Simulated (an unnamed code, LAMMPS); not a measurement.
# Which site? a vacancy of O in glassy 63GeO2-37Al2O3 (mol %) (112 atoms), part 2 of 3

At which site of glassy 63GeO2-37Al2O3 (mol %) (112 atoms) does a vacancy of O cost least, and what about the site decides it?

unnamed code; Kohn-Sham DFT, PBE, PAW (set soft_2), plane waves.

The cell: 19 Ge, 22 Al and 71 O. The quench rate of 20 K/ps is many orders above laboratory rates. The network of bonds at the start is that of the classical potential that made the cell. The Brillouin zone is sampled at Γ only, in a cell whose shortest periodic width is 11 Å.

So far. Step 2 (Single point at the start): The r.m.s. force at the start is 1.2 eV/Å. Step 3 (Relaxation): The relaxation converged after 24 steps, 12.8 eV below its start, with a largest force component of 0.039 eV/Å.

## 4. Single point at the relaxed geometry

The electronic structure is read at the final geometry, in a run of its own.

input.yaml

```yaml
crystal:
  lattice:
    - [11.36008, 0.0, 0.0]
    - [0.0, 11.36008, 0.0]
    - [0.0, 0.0, 11.36008]
  atoms:
    - { symbol: Ge, position: [0.07004, 0.19239, 0.20503] }
    - { symbol: Ge, position: [0.08723, 0.78665, 0.03961] }
    - { symbol: Ge, position: [0.65214, 0.13572, 0.6771] }
    - { symbol: Ge, position: [0.4935, 0.51811, 0.10957] }
    - { symbol: Ge, position: [0.21825, 0.5497, 0.05029] }
    - { symbol: Ge, position: [0.11894, 0.47636, 0.30841] }
    [... 100 atom lines left out ...]
    - { symbol: O, position: [0.19202, 0.24054, 0.88063] }
    - { symbol: O, position: [0.63051, 0.63926, 0.38872] }
    - { symbol: O, position: [0.54644, 0.62312, 0.86728] }
    - { symbol: O, position: [0.84451, 0.02572, 0.11153] }
    - { symbol: O, position: [0.10836, 0.95277, 0.72149] }
    - { symbol: O, position: [0.97831, 0.83231, 0.32998] }
kpoints:
  mp_grid: { grid: [1, 1, 1] }
hamiltonian:
  xc: pbe
scf:
  occupations: { method: gaussian, width: 0.025 }
output:
  forces: true
  stress: true
  populations: true
  dos:
    method: { smearing: { sigma: 0.08 } }
    de: 0.1
    projected: { site_lists: { Al: [Al], Ge: [Ge], O: [O] } }
  eigenvalues: true
  write_density: true
  write_potential: true
  volumetric_format: npy
  elf: true
```

Run with:

```
> dft run input.yaml --threads 4 --pin off --max-ram 8192MiB --backend cpu --events-out ev --progress --plain --runs-dir out
```

Numbers of over 12 decimals in the logs are rounded to 6 here.

The log of the run:

```text
[...]
Crystal: 112 atoms, lattice volume = 1466.034 Å³
Basis set: ecut = 420 eV, 28545 PW (Γ), exchange–correlation on 160×160×160 points (8 copies of the dense FFT grid, shifted against one another)
Bands: 491, of which v1, the nominal top of the filled ones, is band 379 counted from 1 (378 counted from 0)
Symmetry: 1 space group operations
[...]
k-points: 1
[...]
SCF iter   1: F=—  HF=-133781.581873 eV  |F-HF|=—  |Δ(HF+E_count)|=         —  Δρ=2.55e-3  dr2=1.39e-1  ethr=1.77e-3  ⟨swp⟩=6.0  Hψ=1947  notcnv=0  defer=92
[...]
SCF iter   9: F=-133781.567748 eV  HF=-133781.567748 eV  |F-HF|=1.80e-8  |Δ(HF+E_count)|=   3.06e-7  Δρ=2.22e-6  dr2=6.99e-8  ethr=1.32e-11  ⟨swp⟩=17.0  Hψ=3971  notcnv=0
SCF 1 converged in 9 iterations: F = -133781.567748 eV  dr2 = 6.99e-8
[...]
SCF converged after 9 iterations
Free energy (F): -133781.567748 eV
[...]
Internal energy: -133781.567748 eV  (E = F + TS)
E sigma→0 (E₀):  -133781.567748 eV
Fermi energy:    5.385107 eV
[...]
--- Forces (eV/Å), atoms counted from 1 ---
  atom   1  Ge     0.00542347    -0.02869184    -0.00852490
  atom   2  Ge    -0.01017749    -0.00304585     0.02349842
  atom   3  Ge     0.00467022     0.00992217     0.00214332
  atom   4  Ge     0.00270273    -0.00210042    -0.00508988
  atom   5  Ge     0.01002861    -0.00662317    -0.00366852
  atom   6  Ge     0.02421969    -0.02313471     0.00721658
  atom   7  Ge     0.01244398     0.00469846     0.00113086
  atom   8  Ge     0.00999396     0.00752649    -0.00253057
  atom   9  Ge    -0.00340338     0.00413489    -0.01235658
  atom  10  Ge     0.03178107    -0.00048017     0.02444615
  atom  11  Ge     0.02061404     0.00553477     0.00697308
  atom  12  Ge     0.02085457     0.02100696     0.01017622
  atom  13  Ge    -0.01627774    -0.00834752     0.01702812
  atom  14  Ge     0.00758912    -0.02435218    -0.03901149
[...]
atom 111  O     -0.00304014     0.00087632     0.01149327
  atom 112  O     -0.00030408     0.00632919     0.00874467
  max |Σ_I F_I| component: 2.30e-4 eV/Å
--- Stress (GPa, compression-positive) ---
        1.196356      -0.679078       0.004446
       -0.679068      -1.028413      -0.628338
        0.004445      -0.628346       0.093521
  P = ⅓ Tr σ = 0.0872 GPa (0.872 kbar)
--- Band table (eV) ---
[...]
--- Löwdin populations: 112 sites ---
  site symbol       q [e]
     0     Ge     12.4105
     1     Ge     12.4059
     2     Ge     12.3939
[...]
111      O      6.7867
  spilling = 0.006184 (of n_electrons = 758.000000)
```

Run time: 27 s. Hardware: 4 threads of Arm Neoverse V2, shared host; peak memory 2.2 GiB; 1.8 min of CPU time.

Numbers from this run:

* free energy: -133781.5677 eV
* free energy per atom: -1194.4783 eV/atom
* SCF cycles: 9
* pressure: 0.08715 GPa
* r.m.s. force component: 0.01006 eV/Å
* longest force: 0.04661 eV/Å
* Fermi energy: 5.385 eV
* gap (highest filled to lowest empty level): 2.364 eV
* spilling of the projection: 0.006184

## 5. Vacancy of O, site O93

The site has 2 bonded neighbours (Ge2) at 1.79 Å on average, by cutoffs that count no bonds between two metal atoms or like ions. The change is made in the relaxed cell and the atoms are relaxed again, with spin allowed.

input.yaml

```yaml
crystal:
  lattice:
    - [11.36008, 0.0, 0.0]
    - [0.0, 11.36008, 0.0]
    - [0.0, 0.0, 11.36008]
  atoms:
    [... atom lines 1 to 89 left out ...]
    - { symbol: O, position: [0.21245, 0.08154, 0.52711] }
    - { symbol: O, position: [0.15161, 0.92423, 0.08345] }
    - { symbol: O, position: [0.7576, 0.65734, 0.72152] }
    - { symbol: O, position: [0.21581, 0.69997, 0.01078] }
    - { symbol: O, position: [0.06709, 0.42205, 0.46451] }
    - { symbol: O, position: [0.61515, 0.09417, 0.24908] }
    - { symbol: O, position: [0.50886, 0.23351, 0.09558] }
    [... atom lines 97 to 111 left out ...]
magnetization:
  spin_polarized: true
kpoints:
  mp_grid: { grid: [1, 1, 1] }
hamiltonian:
  xc: pbe
scf:
  occupations: { method: fermi_dirac, width: 0.025 }
  lower_state_search: "off"
output:
  forces: true
  eigenvalues: true
relax:
  f_tol: 0.05
  max_steps: 90
```

The log of the run:

```text
[...]
Crystal: 111 atoms, lattice volume = 1466.034 Å³
Basis set: ecut = 420 eV, 28545 PW (Γ), exchange–correlation on 160×160×160 points (8 copies of the dense FFT grid, shifted against one another)
Bands: 488, of which v1, the nominal top of the filled ones, is band 376 counted from 1 (375 counted from 0)
Symmetry: 1 space group operations
[...]
k-points: 1
[...]
Starting moments: Σ|m| = 1.2 μB on 2 of 111 sites
[...]
SCF iter   1: F=—  HF=-133254.436137 eV  |F-HF|=—  |Δ(HF+E_count)|=         —  Δρ=5.47e-2 (↑5.16e-2 ↓5.47e-2)  dr2=1.37e2  dr2_m=1.47e0  M=0.000 μB ∫|m|=0.136 μB  β_m=0.30  ethr=3.10e-3  ⟨swp⟩=6.0  Hψ=3734  notcnv=0  defer=131
[...]
spin=Collinear: Resta preconditioning applied to the charge; magnetization (m = ρ↑ − ρ↓) channel mixes plain (no charge-response kernel on spin).
SCF iter   2: F=—  HF=-133223.620395 eV  |F-HF|=—  |Δ(HF+E_count)|=    3.08e1  Δρ=3.08e-2 (↑2.83e-2 ↓3.08e-2)  dr2=3.87e1  dr2_m=7.20e-1  M=0.000 μB ∫|m|=0.109 μB  β_m=0.30  ethr=3.10e-3  ⟨swp⟩=2.0  Hψ=1758  notcnv=0  defer=216
[...]
SCF iter   6: F=—  HF=-133212.716019 eV  |F-HF|=—  |Δ(HF+E_count)|=   1.06e-1  Δρ=2.04e-3 (↑2.04e-3 ↓1.84e-3)  dr2=1.78e-2  dr2_m=4.35e-2  M=0.000 μB ∫|m|=0.028 μB  β_m=0.30  ethr=1.67e-5  ⟨swp⟩=2.0  Hψ=1520  notcnv=0  defer=216
[...]
spin-set hold released at iteration 6 (site moments contracting): the magnetisation degrees of freedom join the quasi-Newton model from the next iteration; the mixer history was flushed
SCF iter   7: F=—  HF=-133212.720636 eV  |F-HF|=—  |Δ(HF+E_count)|=   4.62e-3  Δρ=1.46e-3 (↑1.46e-3 ↓1.29e-3)  dr2=1.08e-2  dr2_m=2.16e-2  M=0.000 μB ∫|m|=0.022 μB  β_m=0.63  ethr=2.37e-6  ⟨swp⟩=2.0  Hψ=1092  notcnv=0  defer=216
[...]
SCF iter  12: F=-133212.737282 eV  HF=-133212.737281 eV  |F-HF|=1.20e-6  |Δ(HF+E_count)|=   4.96e-6  Δρ=5.89e-6 (↑5.56e-6 ↓5.89e-6)  dr2=1.49e-6  dr2_m=4.09e-8  M=0.000 μB ∫|m|=0.000 μB  ethr=7.56e-9  ⟨swp⟩=13.0  Hψ=5114  notcnv=0
WARN: the starting moments were not kept: the SCF closed with an absolute magnetisation of 2.4e-4 μB, where they sum to 1.2 μB in size (2 sites). That is at most 0.1 of that sum. Measured as dr2_m measures the in/out step, that magnetisation stands 3.6e-9 eV from none, [...]
SCF 1 converged in 12 iterations: F = -133212.737282 eV  dr2 = 1.49e-6
[...]
relax step   1: F+E_penalty+E_count = -133212.73728193 eV  Δ(F+E_penalty+E_count) = +0.000e0 eV  max|allowed force component| = 2.155e0 eV/Å  Δτ_max = 0.0000 Å  (12 SCF iters, dr2 threshold 6.25e-5 eV, accepted)
[... from here on, the SCF cycles and remarks between the steps are left out ...]
relax step   2: F+E_penalty+E_count = -133213.38587261 eV  Δ(F+E_penalty+E_count) = -6.486e-1 eV  max|allowed force component| = 9.524e-1 eV/Å  Δτ_max = 0.1947 Å  (6 SCF iters, dr2 threshold 1.00e-4 eV, accepted)
relax step   3: F+E_penalty+E_count = -133213.77984720 eV  Δ(F+E_penalty+E_count) = -3.940e-1 eV  max|allowed force component| = 4.333e-1 eV/Å  Δτ_max = 0.1950 Å  (6 SCF iters, dr2 threshold 5.67e-5 eV, accepted)
relax step   4: F+E_penalty+E_count = -133213.91531882 eV  Δ(F+E_penalty+E_count) = -1.355e-1 eV  max|allowed force component| = 6.501e-1 eV/Å  Δτ_max = 0.1407 Å  (7 SCF iters, dr2 threshold 3.67e-5 eV, accepted)
relax step   5: F+E_penalty+E_count = -133213.98503215 eV  Δ(F+E_penalty+E_count) = -6.971e-2 eV  max|allowed force component| = 2.809e-1 eV/Å  Δτ_max = 0.0466 Å  (6 SCF iters, dr2 threshold 8.75e-5 eV, accepted)
relax step   6: F+E_penalty+E_count = -133213.95554827 eV  Δ(F+E_penalty+E_count) = +2.948e-2 eV  max|allowed force component| = 4.273e-1 eV/Å  Δτ_max = 0.2000 Å  (8 SCF iters, dr2 threshold 1.47e-5 eV, rejected (line search))
relax step   7: F+E_penalty+E_count = -133214.04765963 eV  Δ(F+E_penalty+E_count) = -6.263e-2 eV  max|allowed force component| = 1.418e-1 eV/Å  Δτ_max = 0.0968 Å  (10 SCF iters, accepted)
relax step   8: F+E_penalty+E_count = -133214.07806388 eV  Δ(F+E_penalty+E_count) = -3.040e-2 eV  max|allowed force component| = 7.842e-2 eV/Å  Δτ_max = 0.1000 Å  (7 SCF iters, dr2 threshold 3.76e-6 eV, accepted)
relax step   9: F+E_penalty+E_count = -133214.05936073 eV  Δ(F+E_penalty+E_count) = +1.870e-2 eV  max|allowed force component| = 2.659e-1 eV/Å  Δτ_max = 0.1500 Å  (10 SCF iters, rejected (line search))
relax step  10: F+E_penalty+E_count = -133214.08497395 eV  Δ(F+E_penalty+E_count) = -6.910e-3 eV  max|allowed force component| = 1.116e-1 eV/Å  Δτ_max = 0.0631 Å  (9 SCF iters, accepted)
relax step  11: F+E_penalty+E_count = -133214.08926968 eV  Δ(F+E_penalty+E_count) = -4.296e-3 eV  max|allowed force component| = 9.493e-2 eV/Å  Δτ_max = 0.0750 Å  (7 SCF iters, dr2 threshold 3.81e-6 eV, accepted)
relax step  12: F+E_penalty+E_count = -133214.09224115 eV  Δ(F+E_penalty+E_count) = -2.971e-3 eV  max|allowed force component| = 3.810e-2 eV/Å  Δτ_max = 0.0280 Å  (6 SCF iters, dr2 threshold 6.52e-6 eV, accepted)
relax step  13: F+E_penalty+E_count = -133214.09224173 eV  Δ(F+E_penalty+E_count) = -5.777e-7 eV  max|allowed force component| = 3.826e-2 eV/Å  Δτ_max = 0.0000 Å  (4 SCF iters, accepted)
relax step  14: F+E_penalty+E_count = -133214.09142342 eV  Δ(F+E_penalty+E_count) = +8.183e-4 eV  max|allowed force component| = 6.161e-2 eV/Å  Δτ_max = 0.0577 Å  (9 SCF iters, rejected (line search))
relax step  15: F+E_penalty+E_count = -133214.09246999 eV  Δ(F+E_penalty+E_count) = -2.283e-4 eV  max|allowed force component| = 3.207e-2 eV/Å  Δτ_max = 0.0176 Å  (9 SCF iters, accepted)
SCF converged after 9 iterations
Magnetization: 0.0000 μB (376.0000 up, 376.0000 down)
Absolute magnetization: 0.0000 μB (∫|ρ↑−ρ↓|, with the PAW one-centre terms)
[...]
Per-site moments (μB) at R_I (Å): [(4.060726342713577e-11, 0.714074), (-1.6958986704252604e-10, 0.711270), (5.306760762284709e-10, 0.706965), (-1.451633886684285e-9, 0.735595), (3.612472816633727e-10, 0.712681), [...]
Free energy (F): -133214.092470 eV
[...]
Internal energy: -133214.092470 eV  (E = F + TS)
E sigma→0 (E₀):  -133214.092470 eV
Fermi energy:    5.440529 eV
[...]
Σ components = -133214.092470   (vs F -133214.092470, Δ=0.00e0)
--- Forces (eV/Å), atoms counted from 1 ---
  atom   1  Ge    -0.00426296     0.00785782    -0.00976262
  atom   2  Ge    -0.01932455     0.01970404    -0.00949221
  atom   3  Ge    -0.00397127    -0.00620898     0.01105954
  atom   4  Ge    -0.00353564    -0.00616337    -0.00167727
[...]
atom 111  O      0.00128971    -0.00649628    -0.00009828
  max |Σ_I F_I| component: 7.07e-5 eV/Å
--- Band table (eV) ---
[...]
--- Relaxed structure (15 steps of the walk, 12 accepted, 0 SCFs on fresh bases) ---
  F+E_penalty+E_count = -133214.09246999 eV   max|allowed force component| = 3.207e-2 eV/Å
  atoms:
    - { symbol: Ge, position: [0.071201, 0.192388, 0.203578] }
    - { symbol: Ge, position: [0.092232, 0.788448, 0.041517] }
    - { symbol: Ge, position: [0.651913, 0.131509, 0.678861] }
    - { symbol: Ge, position: [0.484262, 0.498649, 0.127688] }
[...]
- { symbol: O, position: [0.980396, 0.831486, 0.329706] }
```

Run time: 9.6 min. Hardware: 4 threads; peak memory 3.7 GiB.

The program notes that starting moments were not kept.

The relaxation converged after 15 steps, 1.36 eV below its start, with a largest force component of 0.032 eV/Å.

The surroundings of the place of the removed atom, after relaxation: 11 atoms, nearest first, with positions taken from that point. Atoms keep their numbers of the cell before the removal, where the removed atom was number 93.

| atom | x | y | z | distance (Å) | bonds |
| --- | --- | --- | --- | --- | --- |
| Ge15 | -0.75 | -0.18 | 1.08 | 1.33 | 4 |
| Ge4 | -0.03 | 0.73 | -1.28 | 1.48 | 4 |
| O88 | 0.11 | -1.77 | 1.14 | 2.11 | 2 |
| Ge13 | 1.24 | -2.14 | -0.19 | 2.48 | 4 |
| O67 | -0.02 | 0.56 | 2.54 | 2.60 | 2 |
| O52 | 0.42 | 2.43 | -0.98 | 2.65 | 2 |
| O68 | 2.56 | -1.00 | -0.55 | 2.80 | 3 |
| O55 | 1.05 | 0.10 | -2.59 | 2.80 | 3 |
| O97 | 0.29 | -2.32 | -1.64 | 2.86 | 2 |
| O102 | -2.50 | -0.36 | 1.58 | 2.98 | 3 |
| O104 | -1.35 | 0.76 | -2.58 | 3.01 | 3 |

The column of bonds counts only the pairs O-Al within 2.33 Å, O-Ge within 2.27 Å, Ge-Ge within 2.71 Å; other neighbours, such as metal atoms beside each other in a compound, aren't counted, and periodic images can show an atom twice.

The largest move is 0.58 Å, by Ge15.

[end of part 2 of 3]

[Logs are printed without paths, hosts, clocks, repeated set-up lines and the standing remarks that a program may print on its own settings, such as how far it seeks lower states.]

[Hosts, paths, dates, database ids (printed as entryN), source tags and the programs' standing remarks are cut or masked in the printed files.]
